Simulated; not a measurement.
# The perfect Fe wire of staggered 4-rings about a central row

Aim: is the Fe wire of staggered 4-rings about a central row a metal or a semiconductor?

Calculated with an electronic-structure code; DFT PBE, plane waves, PAW; relaxation of a wire's period, in the first sound run; inputs show where later runs differ.

Most raw output is cut from this account.

### Step 1. The starting structure

The cell holds 10 atoms: 10 Fe. Cell: a = 10.917 Å, b = 10.917 Å, c = 4.215 Å, α = 90.0°, β = 90.0°, γ = 90.0°. Vacuum lies along a and b. The structure's axis is c.

### Step 2. Relaxation of atoms and period

Band widths follow the bond lengths, so the wire is relaxed first. The atoms and the third cell vector are free; the box across stays fixed as vacuum. Moments are seeded so that a magnetic state can form if it lies lower. A Fermi-Dirac smearing is set since the result may be a metal. The pressure printed is a third of the stress's trace over the whole box, vacuum included; only the stress along the axis is relaxed.

Contents of input.yaml:

```yaml
crystal:
  lattice:
    - [10.917, 0.0, 0.0]
    - [0.0, 10.917, 0.0]
    - [0.0, 0.0, 4.2154652555]
  atoms:
    - { symbol: Fe, position: [0.311440872, 0.500019748, 0.0], spin: 2.4 }
    - { symbol: Fe, position: [0.500019748, 0.688598624, 0.0], spin: 2.4 }
    - { symbol: Fe, position: [0.500019748, 0.311440872, 0.0], spin: 2.4 }
    - { symbol: Fe, position: [0.688598624, 0.500019748, 0.0], spin: 2.4 }
    - { symbol: Fe, position: [0.500019748, 0.500019748, 0.25], spin: 2.4 }
    - { symbol: Fe, position: [0.366674346, 0.63336515, 0.5], spin: 2.4 }
    - { symbol: Fe, position: [0.366674346, 0.366674346, 0.5], spin: 2.4 }
    - { symbol: Fe, position: [0.63336515, 0.63336515, 0.5], spin: 2.4 }
    - { symbol: Fe, position: [0.63336515, 0.366674346, 0.5], spin: 2.4 }
    - { symbol: Fe, position: [0.500019748, 0.500019748, 0.75], spin: 2.4 }
magnetization:
  spin_polarized: true
kpoints:
  mp_grid: { grid: [1, 1, 19] }
scf:
  occupations: { method: fermi_dirac, width: 0.05 }
hamiltonian:
  xc: pbe
relax:
  cell: { fix: [a, b, alpha, beta, gamma] }
  max_steps: 60
```

Launch:

```console
$ dft run input.yaml --threads 8 --pin off --max-ram 16384MiB --backend cpu --events-out ev --progress --plain --runs-dir out
```

Wall time 29 s (8 threads of AMD EPYC 9R45, shared host); peak memory 2.8 GiB; 3.6 min of CPU time.

The steps of the relaxation:

```csv
step,energy less that of the first step (eV),largest force component (eV/Å),pressure (GPa),volume (Å³)
1,0.0000,0.7686,1.63,502.40
2,-0.1635,0.4799,1.07,501.17
3,-0.2559,0.0403,-0.09,502.82
4,-0.2566,0.0023,-0.01,503.03
5*,-0.2567,0.0023,-0.01,503.03
```

Relaxation steps marked * repeat the geometry before them on a plane-wave basis chosen anew for their cell, so energy and pressure can jump there.

The run keeps the 16 symmetry operations that it works with, so distortions that break them were not tested.

```csv
cell as run,before,after,change
c (Å),4.215,4.221,+0.1 %
```

The atoms that moved most (Å, along periodic axes as changes of fractional coordinates times the final cell, across vacuum about the mean position):

```csv
atom,dx,dy,dz,length
Fe2,0.000,0.083,0.000,0.083
Fe4,0.083,0.000,0.000,0.083
Fe1,-0.083,0.000,0.000,0.083
Fe3,0.000,-0.083,0.000,0.083
Fe7,-0.056,-0.056,0.000,0.080
Fe6,-0.056,0.056,0.000,0.080
Fe9,0.056,-0.056,0.000,0.080
Fe8,0.056,0.056,0.000,0.080
```

This step gave:

* energy at zero smearing: -44790.0143 eV
* total moment: 28.87 μB
* absolute moment: 29.68 μB
* cell length along the wire: 4.221 Å

Site moment by atom:

```csv
atom,site moment (μB)
Fe1,2.87
Fe2,2.87
Fe3,2.87
Fe4,2.87
Fe5,1.88
Fe6,2.86
Fe7,2.86
Fe8,2.86
Fe9,2.86
Fe10,1.88
```

The cell's length comes to 4.221 Å with an absolute moment of 29.68 μB a cell.

### Step 3. Bands of the perfect wire

This step: DFT PBE, plane waves, PAW; channels and complex bands of a perfect wire.

At the relaxed period the Bloch states of the perfect wire are found at each energy: those that move forward count the open channels, and those that decay describe how a disturbance dies away inside the wire itself. An energy step of 0.035 eV is under the 0.039 eV that the program asks for its thermal average at 300 K.

Contents of input.yaml:

```yaml
crystal:
  lattice:
    - [10.917, 0.0, 0.0]
    - [0.0, 10.917, 0.0]
    - [0.0, 0.0, 4.2207363852]
  atoms:
    - { symbol: Fe, position: [0.303819751, 0.500019748, 0.0], spin: 2.87 }
    - { symbol: Fe, position: [0.500019748, 0.696219745, 0.0], spin: 2.87 }
    - { symbol: Fe, position: [0.500019748, 0.303819751, 0.0], spin: 2.87 }
    - { symbol: Fe, position: [0.696219745, 0.500019748, 0.0], spin: 2.87 }
    - { symbol: Fe, position: [0.500019748, 0.500019748, 0.249922633], spin: 1.88 }
    - { symbol: Fe, position: [0.361521621, 0.638517875, 0.5], spin: 2.86 }
    - { symbol: Fe, position: [0.361521621, 0.361521621, 0.5], spin: 2.86 }
    - { symbol: Fe, position: [0.638517875, 0.638517875, 0.5], spin: 2.86 }
    - { symbol: Fe, position: [0.638517875, 0.361521621, 0.5], spin: 2.86 }
    - { symbol: Fe, position: [0.500019748, 0.500019748, 0.750077367], spin: 1.88 }
magnetization:
  spin_polarized: true
kpoints:
  mp_grid: { grid: [1, 1, 19] }
  band_path: { path: ["Γ", Z], npoints: 50 }
scf:
  occupations: { method: fermi_dirac, width: 0.05 }
hamiltonian:
  xc: pbe
output:
  transmission:
    e_range: [-2, 2]
    de: 0.035
    kmesh: [1, 1]
    reduced_basis: true
    leads: [[0, 0]]
  dos: { e_range: [-5, 4] }
  write_potential: true
  write_density: true
  volumetric_format: npy
  elf: true
```

Run time: 5.4 min. Hardware: 8 threads; peak memory 4.7 GiB; 31 min of CPU time.

This step gave:

```yaml
energy_at_zero_smearing: -44790.0144 eV
channels_at_the_energy_nearest_the_fermi_level_spin_up: 7
channels_at_the_energy_nearest_the_fermi_level_spin_down: 1
conductance_of_the_lead_as_this_run_defines_it: 5.193 G₀
band_gap: 0 eV
```

Table of open channels of the lead by energy, zero at the Fermi level:

```csv
energy (eV),spin up,spin down
-2.000,11,3
-1.895,10,3
-1.790,7,3
-1.685,7,3
-1.615,5,4
-1.510,5,4
-1.405,7,3
-1.300,7,5
-1.195,7,5
-1.090,3,5
-0.985,3,5
-0.915,3,5
-0.810,2,6
-0.705,4,4
-0.600,8,6
-0.495,8,7
-0.390,6,7
-0.285,7,1
-0.215,9,1
-0.110,9,1
-0.005,7,1
0.100,7,5
0.205,6,8
0.310,6,9
0.415,6,9
0.485,6,9
0.590,6,6
0.695,6,8
0.800,6,10
0.905,6,7
1.010,6,9
1.115,6,11
1.185,6,16
1.290,6,10
1.395,6,8
1.500,6,4
1.605,7,7
1.710,6,10
1.815,7,9
1.885,7,8
```

Spin up; the slowest values at each energy, most degenerate partners merged, listed up to 1.5 1/Å. Table of Im kz of the slowest decaying states by energy, zero at the Fermi level:

```csv
energy (eV),decay 1 (Å⁻¹),decay 2 (Å⁻¹),decay 3 (Å⁻¹),decay 4 (Å⁻¹)
-2.000,0.180,0.195,0.389,0.404
-1.790,0.0677,0.266,0.286,0.287
-1.615,0.0599,0.257,0.364,0.366
-1.405,0.169,0.361,0.439,0.440
-1.195,0.135,0.161,0.418,0.481
-0.985,0.319,0.443,0.445,0.452
-0.810,0.159,0.210,0.319,0.336
-0.600,0.275,0.309,0.517,0.594
-0.390,0.0808,0.115,0.189,0.346
-0.215,0.390,0.490,0.787,0.798
-0.005,0.134,0.431,0.479,0.856
0.205,0.0833,0.221,0.464,0.465
0.415,0.198,0.261,0.445,0.489
0.590,0.257,0.276,0.424,0.507
0.800,0.280,0.313,0.392,0.523
1.010,0.270,0.352,0.360,0.535
1.185,0.248,0.313,0.395,0.543
1.395,0.188,0.264,0.433,0.548
1.605,0.00961,0.211,0.468,0.551
1.815,0.02,0.134,0.500,0.550
```

Spin down; the slowest values at each energy, most degenerate partners merged, listed up to 1.5 1/Å. The Im kz of the slowest decaying states by energy, zero at the Fermi level:

```csv
energy (eV),decay 1 (Å⁻¹),decay 2 (Å⁻¹),decay 3 (Å⁻¹),decay 4 (Å⁻¹)
-2.000,0.283,0.288,0.614,0.715
-1.790,0.236,0.261,0.566,0.589
-1.615,0.223,0.444,0.543,0.598
-1.405,0.119,0.169,0.170,0.510
-1.195,0.171,0.260,0.266,0.402
-0.985,0.245,0.290,0.299,0.327
-0.810,0.290,0.296,0.302,0.327
-0.600,0.202,0.234,0.258,0.261
-0.390,0.167,0.188,0.209,0.289
-0.215,0.137,0.184,0.188,0.202
-0.005,0.0684,0.0742,0.160,0.185
0.205,0.0891,0.196,0.253,0.332
0.415,0.236,0.295,0.298,0.299
0.590,0.0423,0.0606,0.213,0.236
0.800,0.0958,0.145,0.172,0.197
1.010,0.0803,0.0826,0.0996,0.145
1.185,0.0745,0.164,0.503,0.518
1.395,0.0690,0.163,0.176,0.198
1.605,0.111,0.280,0.339,0.348
1.815,0.0398,0.358,0.423,0.431
```

Spin density in the ca plane at fractional y = 0.500, with atoms of Fe within 0.2 Å of it.

Values in e/Å³, 24 rows by 14 columns, each cell a mean:
```
0.0 0.0 0.0 0.0 0.0 0.0 0.0 0.0 0.0 0.0 0.0 0.0 0.0 0.0
0.0 0.0 0.0 0.0 0.0 0.0 0.0 0.0 0.0 0.0 0.0 0.0 0.0 0.0
0.0 0.0 0.0 0.0 0.0 0.0 0.0 0.0 0.0 0.0 0.0 0.0 0.0 0.0
0.0 0.0 0.0 0.0 0.0 0.0 0.0 0.0 0.0 0.0 0.0 0.0 0.0 0.0
0.1 0.1 0.0 0.0 0.0 0.0 0.0 0.0 0.0 0.0 0.0 0.0 0.1 0.1
0.5 0.3 0.2 0.1 0.0 0.0 0.0 0.0 0.0 0.0 0.0 0.1 0.2 0.4
3.6 1.9 0.5 0.1 0.0 0.0 0.0 0.0 0.0 0.0 0.0 0.2 0.9 2.6
4.6 2.4 0.5 0.1 0.0 0.0 0.0 0.0 0.0 0.0 0.0 0.2 1.0 3.2
0.6 0.4 0.1 0.0 0.0 0.0 0.0 0.0 0.0 0.0 0.0 0.0 0.2 0.5
0.0 0.0 0.0 0.0 0.0 0.0 0.0 0.0 0.0 0.0 0.0 0.0 0.0 0.0
0.0 0.1 0.4 0.7 0.6 0.3 0.0 0.0 0.1 0.4 0.7 0.6 0.3 0.0
0.0 0.2 1.4 3.4 2.8 0.7 0.1 0.0 0.2 1.4 3.4 2.8 0.7 0.1
0.0 0.2 1.0 2.2 1.9 0.6 0.1 0.0 0.2 1.0 2.2 1.9 0.6 0.1
0.0 0.0 0.1 0.2 0.2 0.1 0.0 0.0 0.0 0.1 0.2 0.2 0.1 0.0
0.1 0.1 0.0 0.0 0.0 0.0 0.0 0.0 0.0 0.0 0.0 0.0 0.0 0.1
2.0 1.1 0.3 0.0 0.0 0.0 0.0 0.0 0.0 0.0 0.0 0.1 0.5 1.4
5.5 2.8 0.6 0.1 0.0 0.0 0.0 0.0 0.0 0.0 0.0 0.2 1.2 3.8
1.6 1.0 0.3 0.1 0.0 0.0 0.0 0.0 0.0 0.0 0.0 0.1 0.5 1.2
0.2 0.2 0.1 0.0 0.0 0.0 0.0 0.0 0.0 0.0 0.0 0.1 0.1 0.2
0.0 0.0 0.0 0.0 0.0 0.0 0.0 0.0 0.0 0.0 0.0 0.0 0.0 0.0
0.0 0.0 0.0 0.0 0.0 0.0 0.0 0.0 0.0 0.0 0.0 0.0 0.0 0.0
0.0 0.0 0.0 0.0 0.0 0.0 0.0 0.0 0.0 0.0 0.0 0.0 0.0 0.0
0.0 0.0 0.0 0.0 0.0 0.0 0.0 0.0 0.0 0.0 0.0 0.0 0.0 0.0
0.0 0.0 0.0 0.0 0.0 0.0 0.0 0.0 0.0 0.0 0.0 0.0 0.0 0.0
```
Columns run along c (4.2 Å), rows up along a (10.9 Å). Atoms in or near the plane, at fractional coordinates: Fe at (0.00, 0.30), Fe at (0.00, 0.70), Fe at (0.25, 0.50), Fe at (0.75, 0.50).

ELF in the ca plane at fractional y = 0.500, with atoms of Fe within 0.2 Å of it. It is the smooth field of the valence electrons, not physical close to the nuclei.

Ten even steps from '0' (0.00) to '9' (0.84), each cell a mean:
```
00000000000000
00000000000000
11111111111111
22222222222222
22122333332212
43212444432124
87312444432257
97323433442258
43234433443224
33222334322223
32354323235432
23799522379952
23587422358742
32232233223323
33233344433323
75223433343236
98413444442258
75212444432136
32112444432112
22222333332222
22112211122112
11111000001111
00000000000000
00000000000000
```
Columns run along c (4.2 Å), rows up along a (10.9 Å). Atoms in or near the plane, at fractional coordinates: Fe at (0.00, 0.30), Fe at (0.00, 0.70), Fe at (0.25, 0.50), Fe at (0.75, 0.50).

Valence density in the ca plane at fractional y = 0.500, with atoms of Fe within 0.2 Å of it. It is the smooth field of the valence electrons, not physical close to the nuclei.

Ten steps, logarithmic in the rise over the least value, from '0' (0 e/Å³) to '9' (27 e/Å³), each cell a mean:
```
00000000000000
00000000000000
00000000000000
00000000000000
10000000000000
54210000000124
97411000001268
98421111111268
54211111111135
22222111112222
22566422256642
24899632489963
24788632478863
22344221234422
32211111111123
76311111111257
98521000011269
76310000001147
22100000000012
00000000000000
00000000000000
00000000000000
00000000000000
00000000000000
```
Columns run along c (4.2 Å), rows up along a (10.9 Å). Atoms in or near the plane, at fractional coordinates: Fe at (0.00, 0.30), Fe at (0.00, 0.70), Fe at (0.25, 0.50), Fe at (0.75, 0.50).

By hand: the program gives 3.3763 × 10^14 S/m² over the cell's cross-section of 119.18 Å² = 1.192 × 10^-18 m², so one cell conducts 4.024 × 10^-4 S. Divided by G0 = 2e²/h = 7.748 × 10^-5 S this is 5.19 G0, a resistance of 2.49 kΩ.

At the computed energy nearest the Fermi level there are 7 spin-up and 1 spin-down channels, and the thermal average gives 5.19 G₀.

### Step 4. Another level of theory, level LDA, cutoff 420 eV

This step: DFT LDA, plane waves, PAW; bands of a perfect wire at the PBE geometry.

The atoms stay at the PBE geometry and the functional changes. At fixed atoms LDA and the gradient-corrected functionals usually give like bands; this run checks that. Against the first PBE run of this kind, the mesh along the wire has 15 points against 19.

input.yaml: that of step 3 with these lines changed.

```diff
@@ -19,3 +19,3 @@
 kpoints:
-  mp_grid: { grid: [1, 1, 19] }
+  mp_grid: { grid: [1, 1, 15] }
   band_path: { path: ["Γ", Z], npoints: 50 }
@@ -24,14 +24,2 @@
 hamiltonian:
-  xc: pbe
-output:
-  transmission:
-    e_range: [-2, 2]
-    de: 0.035
-    kmesh: [1, 1]
-    reduced_basis: true
-    leads: [[0, 0]]
-  dos: { e_range: [-5, 4] }
-  write_potential: true
-  write_density: true
-  volumetric_format: npy
-  elf: true
+  xc: lda
```

The job ended after 24 s (8 threads; peak memory 3.8 GiB; 2.7 min of CPU time).

Numbers from this step:

```yaml
energy_at_zero_smearing: -44180.4747 eV
total_moment: 26.55 μB
absolute_moment: 27.05 μB
```

Site moment by atom:

```csv
atom,site moment (μB)
Fe1,2.78
Fe2,2.78
Fe3,2.78
Fe4,2.78
Fe5,1.18
Fe6,2.77
Fe7,2.77
Fe8,2.77
Fe9,2.77
Fe10,1.18
```

Bands cross the Fermi level, as under PBE at the relaxed period, with an absolute moment of 27.05 μB a cell.

### Step 5. Levels at the same atoms, level PBEsol, cutoff 420 eV

This step: DFT PBEsol, plane waves, PAW; bands of a perfect wire at the PBE geometry.

input.yaml: that of step 4 with these lines changed.

```diff
@@ -24,2 +24,2 @@
 hamiltonian:
-  xc: lda
+  xc: pbesol
```

It took 15 s on 8 threads; peak memory 3.9 GiB.

Bands cross the Fermi level, as under PBE at the relaxed period, with an absolute moment of 29.27 μB a cell.

### Step 6. Another level of theory, level r2SCAN, cutoff 500 eV

This step: DFT r2SCAN, plane waves, PAW; bands of a perfect wire at the PBE geometry.

The atoms stay at the PBE geometry and the functional changes. r2SCAN also reads the kinetic-energy density; it often gives larger moments and wider gaps than PBE, at a higher cost. Against the first PBE run of this kind, the cutoff is 500 eV against 420 and the mesh along the wire has 15 points against 19.

input.yaml: that of step 5 with these lines changed.

```diff
@@ -24,2 +24,2 @@
 hamiltonian:
-  xc: pbesol
+  xc: r2scan
```

Run time: 28 s. Hardware: 8 threads; peak memory 5.4 GiB; 3.5 min of CPU time.

Bands cross the Fermi level, as under PBE at the relaxed period, with an absolute moment of 32.46 μB a cell.

### Step 7. Another level of theory, level PBE, no spin, cutoff 420 eV

This step: DFT PBE, plane waves, PAW; bands of a perfect wire at the PBE geometry.

The same atoms without spin show what the magnetic order does to the bands. Against the first PBE run of this kind, the mesh along the wire has 15 points against 19.

Contents of input.yaml:

```yaml
crystal:
  lattice:
    - [10.917, 0.0, 0.0]
    - [0.0, 10.917, 0.0]
    - [0.0, 0.0, 4.2207363852]
  atoms:
    - { symbol: Fe, position: [0.303819751, 0.500019748, 0.0] }
    - { symbol: Fe, position: [0.500019748, 0.696219745, 0.0] }
    - { symbol: Fe, position: [0.500019748, 0.303819751, 0.0] }
    - { symbol: Fe, position: [0.696219745, 0.500019748, 0.0] }
    - { symbol: Fe, position: [0.500019748, 0.500019748, 0.249922633] }
    - { symbol: Fe, position: [0.361521621, 0.638517875, 0.5] }
    - { symbol: Fe, position: [0.361521621, 0.361521621, 0.5] }
    - { symbol: Fe, position: [0.638517875, 0.638517875, 0.5] }
    - { symbol: Fe, position: [0.638517875, 0.361521621, 0.5] }
    - { symbol: Fe, position: [0.500019748, 0.500019748, 0.750077367] }
kpoints:
  mp_grid: { grid: [1, 1, 15] }
  band_path: { path: ["Γ", Z], npoints: 50 }
scf:
  occupations: { method: fermi_dirac, width: 0.05 }
hamiltonian:
  xc: pbe
```

The job ended after 4.8 s (8 threads; peak memory 2.6 GiB; 36 s of CPU time).

Bands cross the Fermi level, as under PBE at the relaxed period.

### Step 8. Strain along the wire, period over the relaxed period 0.94, k-mesh 1×1×16

This step: DFT PBE, plane waves, PAW; relaxation at a fixed period.

The period is set to 0.94 times the relaxed one and the atoms relax within it: strain changes bond lengths and angles, which shifts the bands against each other. Against the first PBE run of this kind, the mesh along the wire has 16 points against 19.

The cell differs from the one that the last finished run ended in (c 4.221 → 3.967 Å).

Contents of input.yaml:

```yaml
crystal:
  lattice:
    - [10.917, 0.0, 0.0]
    - [0.0, 10.917, 0.0]
    - [0.0, 0.0, 3.9674922021]
  atoms:
    - { symbol: Fe, position: [0.303819751, 0.500019748, 0.0], spin: 2.87 }
    - { symbol: Fe, position: [0.500019748, 0.696219745, 0.0], spin: 2.87 }
    - { symbol: Fe, position: [0.500019748, 0.303819751, 0.0], spin: 2.87 }
    - { symbol: Fe, position: [0.696219745, 0.500019748, 0.0], spin: 2.87 }
    - { symbol: Fe, position: [0.500019748, 0.500019748, 0.249922633], spin: 1.88 }
    - { symbol: Fe, position: [0.361521621, 0.638517875, 0.5], spin: 2.86 }
    - { symbol: Fe, position: [0.361521621, 0.361521621, 0.5], spin: 2.86 }
    - { symbol: Fe, position: [0.638517875, 0.638517875, 0.5], spin: 2.86 }
    - { symbol: Fe, position: [0.638517875, 0.361521621, 0.5], spin: 2.86 }
    - { symbol: Fe, position: [0.500019748, 0.500019748, 0.750077367], spin: 1.88 }
magnetization:
  spin_polarized: true
kpoints:
  mp_grid: { grid: [1, 1, 16] }
  band_path: { path: ["Γ", Z], npoints: 50 }
scf:
  occupations: { method: fermi_dirac, width: 0.05 }
hamiltonian:
  xc: pbe
relax:
  max_steps: 40
  f_tol: 0.02
output:
  stress: true
```

Wall time 24 s (8 threads); peak memory 3.7 GiB; 3 min of CPU time.

Relaxation path:

```csv
step,energy less that of the first step (eV),largest force component (eV/Å)
1,0.0000,0.3790
2,-0.0413,0.1950
3,-0.0569,0.0064
4,-0.0569,0.0064
```

Forces are held to the 16 operations that the run works with; a distortion that breaks them can't arise in this run.

The atoms that moved most (Å):

```csv
atom,dx,dy,dz,length
Fe2,0.000,0.038,0.000,0.038
Fe4,0.038,0.000,0.000,0.038
Fe1,-0.038,0.000,0.000,0.038
Fe3,0.000,-0.038,0.000,0.038
Fe7,-0.026,-0.026,0.000,0.037
Fe6,-0.026,0.026,0.000,0.037
Fe9,0.026,-0.026,0.000,0.037
Fe8,0.026,0.026,0.000,0.037
```

The relaxed structure:

```
Fe
1.0
    10.91700    0.00000    0.00000
     0.00000   10.91700    0.00000
     0.00000    0.00000    3.96749
Fe
10
Direct
  0.30033 0.50002 0.00000
  0.50002 0.69970 0.00000
  0.50002 0.30033 0.00000
  0.69970 0.50002 0.00000
  0.50002 0.50002 0.24982
  0.35911 0.64093 0.50000
  0.35911 0.35911 0.50000
  0.64093 0.64093 0.50000
  0.64093 0.35911 0.50000
  0.50002 0.50002 0.75018
```

This step gave:

| Item | Value |
| --- | --- |
| energy at zero smearing | -44789.8563 eV |
| total moment | 26.72 μB |
| absolute moment | 27.60 μB |

Site moment by atom:

```csv
atom,site moment (μB)
Fe1,2.82
Fe2,2.82
Fe3,2.82
Fe4,2.82
Fe5,1.11
Fe6,2.81
Fe7,2.81
Fe8,2.81
Fe9,2.81
Fe10,1.11
```

Bands cross the Fermi level, as under PBE at the relaxed period, with an absolute moment of 27.60 μB a cell.

[end of part 1 of 2]

[Logs are printed without paths, hosts, clocks, repeated set-up lines and the standing remarks that a program may print on its own settings, such as how far it seeks lower states.]

[Hosts, paths, dates, database ids (printed as entryN), source tags and the programs' standing remarks are cut or masked in the printed files.]
